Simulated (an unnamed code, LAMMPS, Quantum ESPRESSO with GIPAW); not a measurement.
# Melt-quench, DFT and GIPAW on a model amorphous zirconia, part 2 of 3

LAMMPS, the unnamed code and Quantum ESPRESSO with GIPAW; PBE.

So far: Melt and quench; Relaxing the model.

## (3) Field gradients

Quadrupolar couplings follow from the ground-state density, with its shape near the nuclei restored by PAW, so they come from a single point.

This step: DFT, PBE, plane waves, PAW, scalar-relativistic, field gradients; PAW set soft_1, on the relaxed atoms.

File input.yaml:

```yaml
crystal:
  lattice:
    - [7.70436404, 0.13362641, 0.10881394]
    - [0.13362641, 7.71155325, 0.07424374]
    - [0.10881394, 0.07424374, 7.80755287]
  atoms:
    - { symbol: Zr, position: [0.33603048, 0.47838447, 0.43201503] }
    - { symbol: Zr, position: [0.71106848, 0.32301518, 0.55110575] }
[... 28 atom lines left out ...]
    - { symbol: O, position: [0.37266979, 0.66734689, 0.25318424] }
    - { symbol: O, position: [0.81009824, 0.58022335, 0.40044765] }
    - { symbol: O, position: [0.18095986, 0.33748356, 0.26237331] }
    - { symbol: O, position: [0.51199545, 0.50844655, 0.62001357] }
    - { symbol: O, position: [0.88672075, 0.89486284, 0.37990932] }
    - { symbol: O, position: [0.90060097, 0.26911686, 0.99047713] }
  symmetry: { detect: false }
kpoints:
  mp_grid: { grid: [2, 2, 2] }
scf:
  occupations: { method: fixed }
hamiltonian:
  xc: pbe
  pseudopotentials: { kind: paw, frozen_core: stored, paw: { folder: soft_1 } }
output:
  forces: true
  stress: true
  efg: { quadrupole_moments_barn: { Zr: -0.176, O: -0.02558 } }
  write_density: true
  write_potential: true
  elf: true
  volumetric_format: npy
```

Run with:

```console
dft run input.yaml --threads 4 --pin off --max-ram 16384MiB --backend cpu --events-out ev --progress --plain --runs-dir out
```

The log of the run:

```text
[... set-up, SCF cycles and energies left out ...]
--- PAW observables at the nuclei: V_zz in 10²¹ V/m², potentials from the cell's mean, atoms counted from 1 ---
  atom   1  Zr V_zz =    -7.740636   η = 0.9247   by run symmetry: not_imposed   C_q = +32.9415 MHz
            electrostatic potential = -5924.317917 V   contact ρ = none
  atom   2  Zr V_zz =    +9.301525   η = 0.9509   by run symmetry: not_imposed   C_q = -39.5841 MHz
            electrostatic potential = -5923.911737 V   contact ρ = none
  atom   3  Zr V_zz =    +9.259657   η = 0.7049   by run symmetry: not_imposed   C_q = -39.4060 MHz
            electrostatic potential = -5923.824502 V   contact ρ = none
  atom   4  Zr V_zz =    +4.179061   η = 0.8384   by run symmetry: not_imposed   C_q = -17.7847 MHz
            electrostatic potential = -5923.931681 V   contact ρ = none
  atom   5  Zr V_zz =   +15.816428   η = 0.4466   by run symmetry: not_imposed   C_q = -67.3094 MHz
            electrostatic potential = -5923.814065 V   contact ρ = none
  atom   6  Zr V_zz =    +7.347098   η = 0.6487   by run symmetry: not_imposed   C_q = -31.2668 MHz
            electrostatic potential = -5923.965298 V   contact ρ = none
  atom   7  Zr V_zz =   +10.663631   η = 0.2750   by run symmetry: not_imposed   C_q = -45.3808 MHz
            electrostatic potential = -5923.989549 V   contact ρ = none
  atom   8  Zr V_zz =    -9.050137   η = 0.6413   by run symmetry: not_imposed   C_q = +38.5143 MHz
            electrostatic potential = -5923.558719 V   contact ρ = none
  atom   9  Zr V_zz =    -7.396209   η = 0.4524   by run symmetry: not_imposed   C_q = +31.4758 MHz
            electrostatic potential = -5924.037326 V   contact ρ = none
  atom  10  Zr V_zz =    +6.578252   η = 0.4784   by run symmetry: not_imposed   C_q = -27.9948 MHz
            electrostatic potential = -5924.034039 V   contact ρ = none
  atom  11  Zr V_zz =   -14.916070   η = 0.4539   by run symmetry: not_imposed   C_q = +63.4777 MHz
            electrostatic potential = -5923.547017 V   contact ρ = none
  atom  12  Zr V_zz =   +14.929997   η = 0.5295   by run symmetry: not_imposed   C_q = -63.5370 MHz
            electrostatic potential = -5923.862301 V   contact ρ = none
  atom  13  O  V_zz =    -2.012333   η = 0.5301   by run symmetry: not_imposed   C_q = +1.2447 MHz
            electrostatic potential = -625.406368 V   contact ρ = none
  atom  14  O  V_zz =    -2.478343   η = 0.9664   by run symmetry: not_imposed   C_q = +1.5329 MHz
            electrostatic potential = -626.633951 V   contact ρ = none
  atom  15  O  V_zz =    +1.641410   η = 0.8653   by run symmetry: not_imposed   C_q = -1.0152 MHz
            electrostatic potential = -625.973240 V   contact ρ = none
  atom  16  O  V_zz =    -3.602490   η = 0.5853   by run symmetry: not_imposed   C_q = +2.2282 MHz
            electrostatic potential = -626.295920 V   contact ρ = none
  atom  17  O  V_zz =    +1.907467   η = 0.9478   by run symmetry: not_imposed   C_q = -1.1798 MHz
            electrostatic potential = -626.263975 V   contact ρ = none
  atom  18  O  V_zz =    -2.365322   η = 0.7737   by run symmetry: not_imposed   C_q = +1.4630 MHz
            electrostatic potential = -626.540463 V   contact ρ = none
  atom  19  O  V_zz =    +2.759424   η = 0.0967   by run symmetry: not_imposed   C_q = -1.7068 MHz
            electrostatic potential = -626.172989 V   contact ρ = none
  atom  20  O  V_zz =    -1.165743   η = 0.4615   by run symmetry: not_imposed   C_q = +0.7210 MHz
            electrostatic potential = -626.113554 V   contact ρ = none
  atom  21  O  V_zz =    -2.025008   η = 0.8370   by run symmetry: not_imposed   C_q = +1.2525 MHz
            electrostatic potential = -625.868870 V   contact ρ = none
  atom  22  O  V_zz =    -1.846731   η = 0.4978   by run symmetry: not_imposed   C_q = +1.1422 MHz
            electrostatic potential = -625.545426 V   contact ρ = none
  atom  23  O  V_zz =    -2.517516   η = 0.8755   by run symmetry: not_imposed   C_q = +1.5571 MHz
            electrostatic potential = -626.619383 V   contact ρ = none
  atom  24  O  V_zz =    -1.947574   η = 0.8040   by run symmetry: not_imposed   C_q = +1.2046 MHz
            electrostatic potential = -625.873917 V   contact ρ = none
  atom  25  O  V_zz =    +4.842487   η = 0.9159   by run symmetry: not_imposed   C_q = -2.9952 MHz
[...]
atom  26  O  V_zz =    -2.908920   η = 0.5676   by run symmetry: not_imposed   C_q = +1.7992 MHz
[...]
atom  27  O  V_zz =    -3.506628   η = 0.1980   by run symmetry: not_imposed   C_q = +2.1689 MHz
[...]
atom  28  O  V_zz =    -2.635279   η = 0.8278   by run symmetry: not_imposed   C_q = +1.6300 MHz
[...]
atom  29  O  V_zz =    +1.975921   η = 0.0586   by run symmetry: not_imposed   C_q = -1.2221 MHz
            electrostatic potential = -625.954439 V   contact ρ = none
  atom  30  O  V_zz =    -3.052450   η = 0.5296   by run symmetry: not_imposed   C_q = +1.8880 MHz
            electrostatic potential = -626.244051 V   contact ρ = none
  atom  31  O  V_zz =    +4.208281   η = 0.9813   by run symmetry: not_imposed   C_q = -2.6029 MHz
            electrostatic potential = -626.144910 V   contact ρ = none
  atom  32  O  V_zz =    -1.606432   η = 0.1542   by run symmetry: not_imposed   C_q = +0.9936 MHz
            electrostatic potential = -625.856942 V   contact ρ = none
  atom  33  O  V_zz =    +2.907540   η = 0.6392   by run symmetry: not_imposed   C_q = -1.7984 MHz
            electrostatic potential = -625.861006 V   contact ρ = none
  atom  34  O  V_zz =    -1.161669   η = 0.7928   by run symmetry: not_imposed   C_q = +0.7185 MHz
            electrostatic potential = -626.113722 V   contact ρ = none
  atom  35  O  V_zz =    -1.890789   η = 0.8143   by run symmetry: not_imposed   C_q = +1.1695 MHz
            electrostatic potential = -625.933044 V   contact ρ = none
  atom  36  O  V_zz =    -2.376618   η = 0.8533   by run symmetry: not_imposed   C_q = +1.4700 MHz
            electrostatic potential = -625.900607 V   contact ρ = none
--- Band table (eV; the first three rows and the last of 8) ---
[...]
```

The job ended after 25 s (4 threads of Arm Neoverse V1, shared host; peak memory 1.9 GiB).

The largest coupling is 67.3 MHz, on Zr5 (Zr[6]).

## (4) The SCF step for GIPAW

The magnetic response is built on the occupied wave functions of its own program, converged tightly since errors pass straight into the currents.

A patched development version of Quantum ESPRESSO. The PAW files were made with ld1.x from the pslibrary 1.0.0 recipes, with GIPAW reconstruction switched on.

File scf.in:

```
&control
  calculation = 'scf'
  prefix = 'x'
  outdir = './tmp/'
  pseudo_dir = './'
/
&system
  ibrav = 0
  nat = 36
  ntyp = 2
  ecutwfc = 50
  ecutrho = 330
  nbnd = 144
  nosym = .true.
/
&electrons
  conv_thr = 1.0d-09
  mixing_beta = 0.7
  electron_maxstep = 100
/
ATOMIC_SPECIES
  Zr 91.224 Zr.pbe-spn-kjpaw_psl.1.0.0-gipaw.UPF
  O 15.999 O.pbe-n-kjpaw_psl.1.0.0-gipaw.UPF
CELL_PARAMETERS angstrom
  7.70436404 0.13362641 0.10881394
  0.13362641 7.71155325 0.07424374
  0.10881394 0.07424374 7.80755287
ATOMIC_POSITIONS crystal
  Zr 0.33603048 0.47838447 0.43201503
  Zr 0.71106848 0.32301518 0.55110575
  Zr 0.40294746 0.20835466 0.12266534
  Zr 0.38310790 0.00139670 0.67733935
  Zr 0.91997370 0.44776103 0.16960752
  Zr 0.79920125 0.04154763 0.89207706
  Zr 0.93775267 0.72219173 0.58908727
  Zr 0.09121285 0.33783949 0.79249426
  Zr 0.07634694 0.09119699 0.40949996
  Zr 0.60374276 0.59674336 0.85591328
  Zr 0.65607351 0.81080141 0.28328205
  Zr 0.21610155 0.78531748 0.05689657
  O 0.39794069 0.79520828 0.86724123
  O 0.49150168 0.40521937 0.98410169
  O 0.82714131 0.49000722 0.73133692
  O 0.26270934 0.15869764 0.90110049
  O 0.14653531 0.89177982 0.58971482
  O 0.51559954 0.89752362 0.47793660
  O 0.52191172 0.30148969 0.34871103
  O 0.86758424 0.24801840 0.34548281
  O 0.92757587 0.16952509 0.67079739
  O 0.61326616 1.01309954 0.09915890
  O -0.00480071 0.90133267 0.98563198
  O 0.13752636 0.53613171 0.61020086
  O 0.10400343 0.54770112 0.99857964
  O 0.75367232 0.82065841 0.75194261
  O 0.24041660 0.99745648 0.22096353
  O 0.73381826 0.63321642 0.08341174
  O 0.25020731 0.21728679 0.57305498
  O 0.59604196 0.14967055 0.72222813
  O 0.37266979 0.66734689 0.25318424
  O 0.81009824 0.58022335 0.40044765
  O 0.18095986 0.33748356 0.26237331
  O 0.51199545 0.50844655 0.62001357
  O 0.88672075 0.89486284 0.37990932
  O 0.90060097 0.26911686 0.99047713
K_POINTS automatic
  2 2 2 1 1 1
```

Run with:

```console
mpirun -np 4 pw.x -nk 2 -in scf.in > scf.out
```

The log of the run:

```text
bravais-lattice index     =            0
     lattice parameter (alat)  =      14.5628  a.u.
     unit-cell volume          =    3128.5015 (a.u.)^3
     number of atoms/cell      =           36
     number of atomic types    =            2
     number of electrons       =       288.00
     number of Kohn-Sham states=          144
     kinetic-energy cutoff     =      50.0000  Ry
     charge density cutoff     =     330.0000  Ry
     scf convergence threshold =      1.0E-09
     mixing beta               =       0.7000
     number of iterations used =            8  plain     mixing
     Exchange-correlation= SLA-PW-PBX-PBC
                           (   1   4   3   4   0   0   0)
[...]
Zr               12.00    91.22400     Zr( 1.00)
     O                 6.00    15.99900     O ( 1.00)

     No symmetry found
[...]
number of k points=     4
[...]
Dense  grid:   316701 G-vectors     FFT dimensions: (  90,  90,  90)

     Smooth grid:   149427 G-vectors     FFT dimensions: (  72,  72,  72)

     Check: negative core charge=   -0.000005

     Initial potential from superposition of free atoms

     starting charge     287.9742, renormalised to     288.0000
     Starting wfcs are  252 randomized atomic wfcs

     Self-consistent Calculation

     iteration #  1     ecut=    50.00 Ry     beta= 0.70
     Davidson diagonalization with overlap
     ethr =  1.00E-02,  avg # of iterations =  1.0

     total energy              =   -4683.46200930 Ry
     estimated scf accuracy    <      14.57059726 Ry

     iteration #  2     ecut=    50.00 Ry     beta= 0.70
     Davidson diagonalization with overlap
     ethr =  5.06E-03,  avg # of iterations =  6.0

     total energy              =   -4689.13978121 Ry
     estimated scf accuracy    <      19.07494909 Ry

     iteration #  3     ecut=    50.00 Ry     beta= 0.70
     Davidson diagonalization with overlap
     ethr =  5.06E-03,  avg # of iterations =  2.0

     total energy              =   -4688.73222351 Ry
     estimated scf accuracy    <       3.61361315 Ry

     iteration #  4     ecut=    50.00 Ry     beta= 0.70
     Davidson diagonalization with overlap
     ethr =  1.25E-03,  avg # of iterations =  6.0

     total energy              =   -4691.79190373 Ry
     estimated scf accuracy    <       2.83200962 Ry

     iteration #  5     ecut=    50.00 Ry     beta= 0.70
     Davidson diagonalization with overlap
     ethr =  9.83E-04,  avg # of iterations =  1.0

     total energy              =   -4691.38812597 Ry
     estimated scf accuracy    <       1.33888836 Ry

     iteration #  6     ecut=    50.00 Ry     beta= 0.70
     Davidson diagonalization with overlap
     ethr =  4.65E-04,  avg # of iterations =  2.0

     total energy              =   -4691.54930630 Ry
     estimated scf accuracy    <       0.29617603 Ry

[...]
total energy              =   -4691.66122420 Ry
[...]
iteration # 47     ecut=    50.00 Ry     beta= 0.70
     Davidson diagonalization with overlap
     ethr =  7.04E-13,  avg # of iterations = 11.0

     total energy              =   -4691.66122420 Ry
     estimated scf accuracy    <       0.00000001 Ry

     iteration # 48     ecut=    50.00 Ry     beta= 0.70
     Davidson diagonalization with overlap
     ethr =  7.04E-13,  avg # of iterations =  6.2

     total energy              =   -4691.66122420 Ry
     estimated scf accuracy    <          4.1E-09 Ry

     iteration # 49     ecut=    50.00 Ry     beta= 0.70
     Davidson diagonalization with overlap
     ethr =  7.04E-13,  avg # of iterations =  6.2

     End of self-consistent calculation
     [one-electron energies left out]

!    total energy              =   -4691.66122420 Ry
     total all-electron energy =    -89988.654061 Ry
     estimated scf accuracy    <          4.5E-10 Ry

     The total energy is the sum of the following terms:
     one-electron contribution =    -486.22343416 Ry
     hartree contribution      =     416.13259852 Ry
     xc contribution           =    -396.13922977 Ry
     ewald contribution        =   -1475.27036644 Ry
     one-center paw contrib.   =   -2750.16079235 Ry

     convergence has been achieved in  49 iterations
[...]
JOB DONE.
```

(Continued in part 3 of 3.)

[Banner, clock, file and message-heading lines were taken out of the pw.x and gipaw.x logs.]

[Logs are printed without paths, hosts, clocks, repeated set-up lines and the standing remarks that a program may print on its own settings, such as how far it seeks lower states.]

[Hosts, paths, dates, database ids (printed as entryN), source tags and the programs' standing remarks are cut or masked in the printed files.]

[Where a shifted k mesh is named, it is that of the shielding runs; field gradients and relaxations by the unnamed code can have run on the unshifted mesh.]

[This study's Quantum ESPRESSO runs used a patched development version (8.0dev).]
